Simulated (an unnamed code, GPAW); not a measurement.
## STM contrast on Si/Ca(100)

What would a tunnelling microscope show on Si/Ca(100)?

Calculated with GPAW 26.7.0 and the unnamed code; GPAW, PAW setups; slab in vacuum, in the first sound run; inputs show where later runs differ.

This is a report of a sequence of runs, with most program output left out.

**1. The starting structure**

The cell holds 5 atoms: 4 Ca and 1 Si. Its edges and angles: a = 3.946 Å, b = 3.946 Å, c = 27.383 Å, α = 90.0°, β = 90.0°, γ = 90.0°. Vacuum lies along c.

**2. Relaxation**

Forces are removed first; all later runs use this geometry. The lowest 2 atoms are held at bulk positions and keep their forces.

run.py

```python
import json
import numpy as np
from ase import Atoms
from ase.constraints import FixAtoms
from ase.optimize import BFGS
from gpaw import GPAW, PW

slab = Atoms(
    ['Ca', 'Ca', 'Ca', 'Ca', 'Si'],
    positions=[
        [1.97283, 1.97283, 8.00000],
        [0.00000, 0.00000, 10.79000],
        [1.97283, 1.97283, 13.58000],
        [0.00000, 0.00000, 16.37000],
        [0.00000, 0.00000, 19.38350]],
    cell=[[3.94566, 0.0, 0.0], [0.0, 3.94566, 0.0], [0.0, 0.0, 27.3835]],
    pbc=[True, True, False])

slab.calc = GPAW(mode=PW(400), xc='PBE', kpts={'size': (8, 8, 1), 'gamma': True},
                 occupations={'name': 'fermi-dirac', 'width': 0.1}, nbands='200%',
                 convergence={'density': 0.0001}, maxiter=200,
                 poissonsolver={'dipolelayer': 'xy'},
                 symmetry={'tolerance': 1e-3, 'extra_ids': [1, 1, 0, 0, 0]}, txt='slab.txt')
result = {}
slab.set_constraint(FixAtoms([0, 1]))
path = []
opt = BFGS(slab, maxstep=0.2)
opt.attach(lambda: path.append((slab.get_potential_energy(), slab.positions.tolist(), slab.get_forces().tolist())))
result['relaxed'] = bool(opt.run(fmax=0.05, steps=30))
result['path'] = path
energy = slab.get_potential_energy()
fermi = slab.calc.get_fermi_level()
v = slab.calc.get_electrostatic_potential().mean((0, 1)) - fermi
n = slab.calc.get_pseudo_density().mean((0, 1))
L = slab.cell[2, 2]
z = np.arange(len(v)) * L / len(v)
low, high = slab.positions[:, 2].min(), slab.positions[:, 2].max()
below, above = np.interp([low - 5.8, high + 5.8], z, v)
slopes = [np.interp(x, z, np.gradient(v, z)) for x in (low - 5.8, high + 5.8)]
eps = np.array([[slab.calc.get_eigenvalues(k, s) for k in range(len(slab.calc.get_ibz_k_points()))]
                for s in range(slab.calc.get_number_of_spins())]) - fermi
top, bottom = eps[eps < 0].max(), eps[eps > 0].min()
dipole = slab.get_dipole_moment()[2]
print(f'energy {energy:.4f} eV, Fermi level {fermi:.4f} eV, dipole {dipole:.5f} e A')
print(f'potential 5.8 A off the faces, from the Fermi level: lower {below:.4f} eV, upper {above:.4f} eV')
print(f'slope of the potential there: lower {slopes[0]:.5f}, upper {slopes[1]:.5f} eV/A')
print(f'nearest levels on the mesh: {top:.4f} and {bottom:.4f} eV')
print('magnetic moment', round(slab.get_magnetic_moment(), 3))
result.update(energy=energy, fermi=fermi, dipole=dipole, below=below, above=above, slopes=slopes, edges=[top, bottom],
              z=z.tolist(), v=v.tolist(), n=n.tolist(), positions=slab.positions.tolist(),
              forces=slab.get_forces(apply_constraint=False).tolist(), moments=slab.get_magnetic_moments().tolist())
json.dump(result, open('result.json', 'w'))
```

Launch:

```console
$ OMP_NUM_THREADS=1 OPENBLAS_NUM_THREADS=1 python run.py
```

The steps of the relaxation:

```tsv
step	energy less that of the first step (eV)	largest force (eV/Å)
1	0.0000	0.2954
2	-0.0022	0.2738
3	-0.0174	0.0456
```

The atoms that moved most (Å):

```tsv
atom	dx	dy	dz	length
Ca4	0.000	0.000	0.064	0.064
Si5	0.000	0.000	-0.055	0.055
Ca3	0.000	0.000	-0.017	0.017
```

The relaxed structure:

```xyz
5
Lattice="3.9457 0.0000 0.0000 0.0000 3.9457 0.0000 0.0000 0.0000 27.3835" Properties=species:S:1:pos:R:3
Ca    1.9728    1.9728    8.0000
Ca    0.0000    0.0000   10.7900
Ca    1.9728    1.9728   13.5628
Ca    0.0000    0.0000   16.4339
Si    0.0000    0.0000   19.3284
```

This step gave:

```
dipole along the normal                    : -0.1956 e·Å
levels nearest the Fermi level on the mesh : -0.001271, 0.003714 eV from the Fermi level
upper work function                        : 5.053 eV
lower work function                        : 2.782 eV
```

The electrostatic potential energy of an electron (without an applied field's), less the Fermi level, planar mean oscillates, so the rows of the table below give means over windows of 2.94 Å about each position, cut where the curve ends. Its maxima inside the range that stand out by 2 % of the span (Å: eV): 9.4: 0.794, 12.2: 0.691, 15.0: 0.975, 18.1: 3.08, 26.2: 5.05. Its minima: 8.0: -9.93, 10.8: -9.60, 13.6: -9.68, 16.5: -9.89, 19.4: -6.04.

Table of electrostatic potential energy of an electron (without an applied field's), less the Fermi level, planar mean by z; means over each step:

z (Å), electrostatic potential energy of an electron (without an applied field's), less the Fermi level, planar mean (eV) and a bar from the least value:
```
     1.47       2.85 ######################
     4.41       2.69 #####################
     7.35      -2.80 #
    10.29      -3.01 
    13.23      -3.03 
    16.17      -2.88 #
    19.11      -0.06 ###########
    22.05       4.90 #############################
    24.99       5.05 ##############################
```

The pseudo valence density, planar mean oscillates, so the rows of the table below give means over windows of 2.78 Å about each position, cut where the curve ends. Its maxima inside the range that stand out by 2 % of the span (Å: e/Å³): 7.9: 0.594, 10.7: 0.590, 13.5: 0.592, 16.5: 0.599, 18.8: 0.123, 19.7: 0.118. Its minima: 9.4: 0.0554, 12.2: 0.0548, 15.0: 0.0532, 17.8: 0.0530, 19.3: 0.103.

Table of pseudo valence density, planar mean by z; means over each step:

```tsv
z (Å)	pseudo valence density, planar mean (e/Å³)
1.39	5.2e-6
4.17	0.00102
6.95	0.177
9.73	0.230
12.51	0.232
15.29	0.216
18.07	0.120
20.85	0.0411
23.63	9.1e-5
26.41	0
```

The relaxation lowered the energy of the cell by 0.0174 eV (energies extrapolated to zero smearing; the optimiser's log prints free energies). The largest force left on a free atom is 0.046 eV/Å.

**3. Plane waves, PBE**

The work function is the vacuum plateau of the electrostatic potential less the Fermi level; a dipole layer lets the two faces have plateaus of their own.

run.py: that of step 2 with these lines changed.

```diff
@@ -3,4 +3,3 @@
 from ase import Atoms
-from ase.constraints import FixAtoms
-from ase.optimize import BFGS
+from ase.dft.stm import STM
 from gpaw import GPAW, PW
@@ -12,5 +11,5 @@
         [0.00000, 0.00000, 10.79000],
-        [1.97283, 1.97283, 13.58000],
-        [0.00000, 0.00000, 16.37000],
-        [0.00000, 0.00000, 19.38350]],
+        [1.97283, 1.97283, 13.56282],
+        [-0.00000, 0.00000, 16.43391],
+        [-0.00000, -0.00000, 19.32838]],
     cell=[[3.94566, 0.0, 0.0], [0.0, 3.94566, 0.0], [0.0, 0.0, 27.3835]],
@@ -20,12 +19,6 @@
                  occupations={'name': 'fermi-dirac', 'width': 0.1}, nbands='200%',
-                 convergence={'density': 0.0001}, maxiter=200,
+                 convergence={'density': 1e-05}, maxiter=200,
                  poissonsolver={'dipolelayer': 'xy'},
-                 symmetry={'tolerance': 1e-3, 'extra_ids': [1, 1, 0, 0, 0]}, txt='slab.txt')
+                 symmetry={'tolerance': 1e-3}, txt='slab.txt')
 result = {}
-slab.set_constraint(FixAtoms([0, 1]))
-path = []
-opt = BFGS(slab, maxstep=0.2)
-opt.attach(lambda: path.append((slab.get_potential_energy(), slab.positions.tolist(), slab.get_forces().tolist())))
-result['relaxed'] = bool(opt.run(fmax=0.05, steps=30))
-result['path'] = path
 energy = slab.get_potential_energy()
@@ -51,2 +44,16 @@
               forces=slab.get_forces(apply_constraint=False).tolist(), moments=slab.get_magnetic_moments().tolist())
+
+# Images need the states of the whole zone, up to time reversal
+slab.calc = slab.calc.fixed_density(symmetry={'point_group': False}, txt='states.txt', nbands='260%',
+                                    convergence={'bands': 'CBM+0.8'})
+stm = STM(slab)
+result['stm'] = []
+for bias in [-0.5, 0.5]:
+    height = high + 4.0
+    current = stm.get_averaged_current(bias, height)
+    x, y, h = stm.scan(bias, current)
+    i, f = divmod(height / L * stm.ldos.shape[2], 1)
+    I = abs((1 - f) * stm.ldos[:, :, int(i)] + f * stm.ldos[:, :, int(i) + 1])
+    print(f'bias {bias} V: mean current at 4.0 A {current:.4e}, corrugation {np.ptp(h):.4f} A')
+    result['stm'].append(dict(bias=bias, current=current, h=(h - high).tolist(), I=I.tolist()))
 json.dump(result, open('result.json', 'w'))
```

Numbers from this step:

```
dipole along the normal                    : -0.1954 e·Å
levels nearest the Fermi level on the mesh : -0.001250, 0.003766 eV from the Fermi level
corrugation -0.5                           : 0.3723 Å
corrugation 0.5                            : 0.8829 Å
```

The electrostatic potential energy of an electron (without an applied field's), less the Fermi level, planar mean oscillates, so the rows of the table below give means over windows of 2.94 Å about each position, cut where the curve ends. Its maxima inside the range that stand out by 2 % of the span (Å: eV): 9.4: 0.794, 12.2: 0.692, 15.0: 0.974, 18.1: 3.08, 26.0: 5.05. Its minima: 8.0: -9.93, 10.8: -9.60, 13.6: -9.68, 16.5: -9.89, 19.4: -6.04.

Table of electrostatic potential energy of an electron (without an applied field's), less the Fermi level, planar mean by z; means over each step:

```tsv
z (Å)	electrostatic potential energy of an electron (without an applied field's), less the Fermi level, planar mean (eV)
1.47	2.85
4.41	2.69
7.35	-2.80
10.29	-3.01
13.23	-3.03
16.17	-2.88
19.11	-0.0619
22.05	4.90
24.99	5.05
```

The pseudo valence density, planar mean oscillates, so the rows of the table below give means over windows of 2.78 Å about each position, cut where the curve ends. Its maxima inside the range that stand out by 2 % of the span (Å: e/Å³): 7.9: 0.594, 10.7: 0.590, 13.5: 0.592, 16.5: 0.599, 18.8: 0.123, 19.7: 0.118. Its minima: 9.4: 0.0554, 12.2: 0.0548, 15.0: 0.0532, 17.8: 0.0530, 19.3: 0.103.

Table of pseudo valence density, planar mean by z; means over each step:

```tsv
z (Å)	pseudo valence density, planar mean (e/Å³)
1.39	5.2e-6
4.17	0.00102
6.95	0.177
9.73	0.230
12.51	0.232
15.29	0.216
18.07	0.120
20.85	0.0411
23.63	9.1e-5
26.41	0
```

Tip height over the top atom over a1 and a2. Sample bias -0.5 V, constant current at the mean current 4.0 Å over the top atom.

Ten even steps from '0' (3.79 Å) to '9' (4.16 Å):
```
99998776554556778999
99988765544455678899
99887765444445677889
88877654433344567788
87776544333334456777
77665443222223445667
66554432211122344556
55544322100012234455
55443321000001233445
54443321000001233444
55443321000001233445
55544322100012234455
66554432211122344556
77665443222223445667
87776544333334456777
88877654433344567788
99887765444445677889
99988765544455678899
99998776554556778999
99998876555556788999
```
Columns: a1 from 0 to 0.95; rows upwards: a2 from 0 to 0.95.

Local density of states summed over the bias window over a1 and a2. Sample bias -0.5 V, constant height 4.0 Å over the top atom.

Ten even steps from '_' (1.06 × 1e-5 arbitrary) to '@' (2.46 × 1e-5 arbitrary):
```
@@@@@@%%##**++====------====++**##%%@@@@
@@@@%%%%##**++==----------==++**##%%%%@@
%%%%%%##**++====--::::::--====++**##%%%%
######**++++==--::::::::::--==++++**####
******++++==--::::......::::--==++++****
++++++====--::::..........::::--====++++
========--::::....______....::::--======
====----::::....__________....::::----==
------::::....______________....::::----
------::::....______________....::::----
------::::....______________....::::----
====----::::....__________....::::----==
========--::::....______....::::--======
++++++====--::::..........::::--====++++
******++++==--::::......::::--==++++****
######**++++==--::::::::::--==++++**####
%%%%%%##**++====--::::::--====++**##%%%%
@@@@%%%%##**++==----------==++**##%%%%@@
@@@@@@%%##**++====------====++**##%%@@@@
@@@@@@%%##**++====------====++**##%%@@@@
```
Columns: a1 from 0 to 0.95; rows upwards: a2 from 0 to 0.95.

Tip height over the top atom over a1 and a2. Sample bias 0.5 V, constant current at the mean current 4.0 Å over the top atom.

Ten even steps from '_' (3.41 Å) to '@' (4.29 Å):
```
@@@@@@@@%%%%##****++++++****##%%%%@@@@@@
@@@@@@@@%%%%##****++++++****##%%%%@@@@@@
@@@@@@%%%%####**++++++++++**####%%%%@@@@
%%%%%%%%####**++++======++++**####%%%%%%
%%%%%%####****++==------==++****####%%%%
########****++==----::----==++****######
##******++++==--::::..::::--==++++******
******++++==--::..........::--==++++****
++++++++==----::..______..::----==++++++
++++++++==--::....______....::--==++++++
++++++++==----::..______..::----==++++++
******++++==--::..........::--==++++****
##******++++==--::::..::::--==++++******
########****++==----::----==++****######
%%%%%%####****++==------==++****####%%%%
%%%%%%%%####**++++======++++**####%%%%%%
@@@@@@%%%%####**++++++++++**####%%%%@@@@
@@@@@@@@%%%%##****++++++****##%%%%@@@@@@
@@@@@@@@%%%%##****++++++****##%%%%@@@@@@
@@@@@@@@%%%%####**++++++**####%%%%@@@@@@
```
Columns: a1 from 0 to 0.95; rows upwards: a2 from 0 to 0.95.

Local density of states summed over the bias window over a1 and a2. Sample bias 0.5 V, constant height 4.0 Å over the top atom.

Ten even steps from '_' (0.24 × 1e-5 arbitrary) to '@' (1.83 × 1e-5 arbitrary):
```
@@@@@@%%##**++==--::::::--==++**##%%@@@@
@@@@%%##**++==----::::::----==++**##%%@@
%%%%####**++==--::::::::::--==++**####%%
####****++==--::::......::::--==++****##
****++++==--::::..........::::--==++++**
++++====--::::......__......::::--====++
====----::::....__________....::::----==
------::::....______________....::::----
::::::::......______________......::::::
::::::::....__________________....::::::
::::::::......______________......::::::
------::::....______________....::::----
====----::::....__________....::::----==
++++====--::::......__......::::--====++
****++++==--::::..........::::--==++++**
####****++==--::::......::::--==++****##
%%%%####**++==--::::::::::--==++**####%%
@@@@%%##**++==----::::::----==++**##%%@@
@@@@@@%%##**++==--::::::--==++**##%%@@@@
@@@@@@%%##**++==--::::::--==++**##%%@@@@
```
Columns: a1 from 0 to 0.95; rows upwards: a2 from 0 to 0.95.

Force by atom:

```tsv
atom	x (eV/Å)	y (eV/Å)	z (eV/Å)	size
Ca1	0.000	0.000	0.122	0.122
Ca2	0.000	0.000	-0.103	0.103
Ca3	0.000	0.000	0.004	0.004
Ca4	0.000	0.000	-0.046	0.046
Si5	0.000	0.000	0.022	0.022
```

The potential is flat to 8.2e-4 eV/Å where it is read, so the vacuum is wide enough.

**4. A second plane-wave code**

A second program with its own datasets checks the number independently.

This step: unnamed-code plane waves; slab in vacuum with a dipole correction; PAW set soft_1 (unnamed code).

input.yaml

```yaml
crystal:
  lattice:
    - [3.945655839, 0.0, 0.0]
    - [0.0, 3.945655839, 0.0]
    - [0.0, 0.0, 27.3835]
  atoms:
    - { symbol: Ca, position: [0.5000005273, 0.5000005273, 0.2921467307] }
    - { symbol: Ca, position: [0.0, 0.0, 0.394032903] }
    - { symbol: Ca, position: [0.5000005273, 0.5000005273, 0.4952918206] }
    - { symbol: Ca, position: [0.0, 0.0, 0.6001390713] }
    - { symbol: Si, position: [0.0, 0.0, 0.7058403201] }
kpoints:
  mp_grid: { grid: [8, 8, 1] }
hamiltonian:
  xc: pbe
  pseudopotentials: { kind: paw, paw: { folder: soft_1 } }
scf:
  occupations: { method: fermi_dirac, width: 0.1 }
efield:
  axis: 3
  dipole_correction: true
  ramp_width: 0.05
output:
  forces: true
  write_potential: true
  write_density: true
  volumetric_format: npy
  elf: true
```

Launch:

```console
$ dft run input.yaml --threads 4 --pin off --max-ram 8192MiB --backend cpu --events-out ev --progress --plain --runs-dir out
```

Elapsed: 6.1 s, on 4 threads; peak memory 0.87 GiB; 23 s of CPU time.

Numbers from this step:

```yaml
free_energy: -7899.8411 eV
smearing_term_ts: 0.2388 eV
symmetry_operations: 8
upper_work_function: 5.056 eV
lower_work_function: 2.775 eV
dipole_along_the_normal: -0.1962 e·Å
dipole_field: -0.08329 V/Å
vacuum_level_above: 5.187 eV
vacuum_level_below: 2.906 eV
```

The electrostatic potential energy of an electron (with the applied field's), less the Fermi level, planar mean oscillates, so the rows of the table below give means over windows of 3 Å about each position, cut where the curve ends. Its maxima inside the range that stand out by 2 % of the span (Å: eV): 9.4: 0.800, 12.1: 0.687, 15.0: 0.982, 18.1: 3.08, 26.5: 5.05. Its minima: 8.0: -8.04, 10.8: -7.65, 13.5: -7.78, 16.4: -8.02, 19.4: -2.74.

The electrostatic potential energy of an electron (with the applied field's), less the Fermi level, planar mean by z; means over each step:

```tsv
z (Å)	electrostatic potential energy of an electron (with the applied field's), less the Fermi level, planar mean (eV)
1.50	2.90
4.50	2.67
7.50	-2.53
10.50	-2.57
13.50	-2.57
16.50	-2.26
19.50	0.800
22.50	5.00
25.50	5.02
```

The valence density, planar mean oscillates, so the rows of the table below give means over windows of 2.78 Å about each position, cut where the curve ends. Its maxima inside the range that stand out by 2 % of the span (Å: e/Å³): 8.0: 0.549, 10.8: 0.546, 13.5: 0.547, 16.4: 0.539, 19.0: 0.117. Its minima: 9.4: 0.0555, 12.1: 0.0549, 15.0: 0.0533, 17.7: 0.0521.

The valence density, planar mean by z; means over each step:

```tsv
z (Å)	valence density, planar mean (e/Å³)
1.39	5.2e-6
4.17	0.00101
6.95	0.174
9.73	0.231
12.51	0.231
15.29	0.216
18.07	0.123
20.85	0.0405
23.63	8.9e-5
26.41	0
```

Force by atom:

```tsv
atom	x (eV/Å)	y (eV/Å)	z (eV/Å)	size
Ca1	0.000	0.000	0.129	0.129
Ca2	0.000	0.000	-0.103	0.103
Ca3	0.000	0.000	0.004	0.004
Ca4	0.000	0.000	-0.037	0.037
Si5	0.000	0.000	0.007	0.007
```

[end of part 1 of 2]

[Logs are printed without paths, hosts, clocks, repeated set-up lines and the standing remarks that a program may print on its own settings, such as how far it seeks lower states.]

[Hosts, paths, dates, database ids (printed as entryN), source tags and the programs' standing remarks are cut or masked in the printed files.]
